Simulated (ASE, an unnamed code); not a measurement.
# Settings and their price: twisted Janus MoSSe bilayer, 38.21° (42 atoms)

The cell holds 42 atoms: 14 Mo, 14 S and 14 Se. Cell: a = 8.519 Å, b = 8.519 Å, c = 23.690 Å, α = 90.0°, β = 90.0°, γ = 120.0°. It derives from MoSeS (Janus MoSSe). Janus MoSSe (a = 3.22 Å) under Janus MoSSe (a = 3.22 Å), bilayer, commensurate cell of 7 unit cells a layer, twist 38.21 deg; facing planes 3.23 Å apart; 14 Å of vacuum; layers as built, displaced by a Gaussian of 0.01 Å. Regions: layer 1, 21 atoms (7 Mo, 7 S and 7 Se); layer 2, 21 atoms (7 Mo, 7 S and 7 Se). Vacuum lies along c.

Geometry: as built.

Reference run: Kohn-Sham DFT, PBE+D3(BJ), PAW (set soft_2), plane waves (unnamed code), cutoff 420 eV, Γ point, fixed occupations.

- r.m.s. force component: 0.2085 eV/Å
- gap (highest filled to lowest empty level): 1.187 eV
- SCF cycles: 13
- time: 16 s on 8 threads of AMD EPYC 7R43, shared host

Q: Estimate how much each variant changes the results, and its time and memory.
- charge -1 (smearing 0.025 eV, spin polarised)
- own harder PAW set (580 eV)
- support functions high
- cutoff 200 eV
- isolated slab (cell lengthened by the program)
- dispersion D4
- crystal.symmetry.detect = false

Each row is set against the plane-wave reference (Kohn-Sham DFT, PBE+D3(BJ), PAW (set soft_2), plane waves; r.m.s. force component 0.209 eV/Å). Energies are set beside the reference only for runs with its functional, potentials and electron count. Times are for 8 threads of AMD EPYC 7R43, shared host. The reference's time includes grids, which some other runs skip.

| run | Δ force, r.m.s. (meV/Å) | share of r.m.s. force (%) | Δ energy (meV/atom) | Δ gap (eV) | cycles | time | host memory (GiB) |
| --- | --- | --- | --- | --- | --- | --- | --- |
| reference | - | - | - | - | 13 | 16 s | 1.8 |
| charge -1 (smearing 0.025 eV, spin polarised) | 59.2 | 28.4 | - | - | 24 | 26 s | 2.8 |
| own harder PAW set (580 eV) | 1.71 | 0.821 | - | -6.0e-4 | 16 | 20 s | 2.9 |
| support functions high | 0.554 | 0.266 | -0.723 | -1.0e-4 | 32 | 5.6 min | 5.9 |
| cutoff 200 eV | 130 | 62.4 | 2311 | 0.0598 | 15 | 5.3 s | 0.88 |
| isolated slab (cell lengthened by the program) | 4.17 | 2.00 | 1.48 | -0.101 | 15 | 29 s | 2.9 |
| dispersion D4 | 11.0 | 5.26 | - | 0 | 13 | 11 s | 1.7 |
| crystal.symmetry.detect = false | 0.002 | 0.001 | - | 0 | 13 | 11 s | 1.8 |

Among the changes of functional, dispersion, potentials or spin set against this reference, dispersion D4 moves the forces most, by 11 meV/Å r.m.s. (5.3 %). Among numerical settings the force difference runs from 0.002 meV/Å (crystal.symmetry.detect = false) to 130 meV/Å (cutoff 200 eV). At 42 atoms the run with support functions high takes roughly 21 times the time of plane waves (whose run also made extra analyses, so the like-for-like ratio is larger), in 32 SCF cycles against 13. Differences between support functions and plane waves include what basis error the plane-wave run still has. The slab bears a dipole and has periodic images along its normal, so a spurious field crosses the vacuum.

[Hosts, paths, dates, database ids (printed as entryN), source tags and the programs' standing remarks are cut or masked in the printed files.]
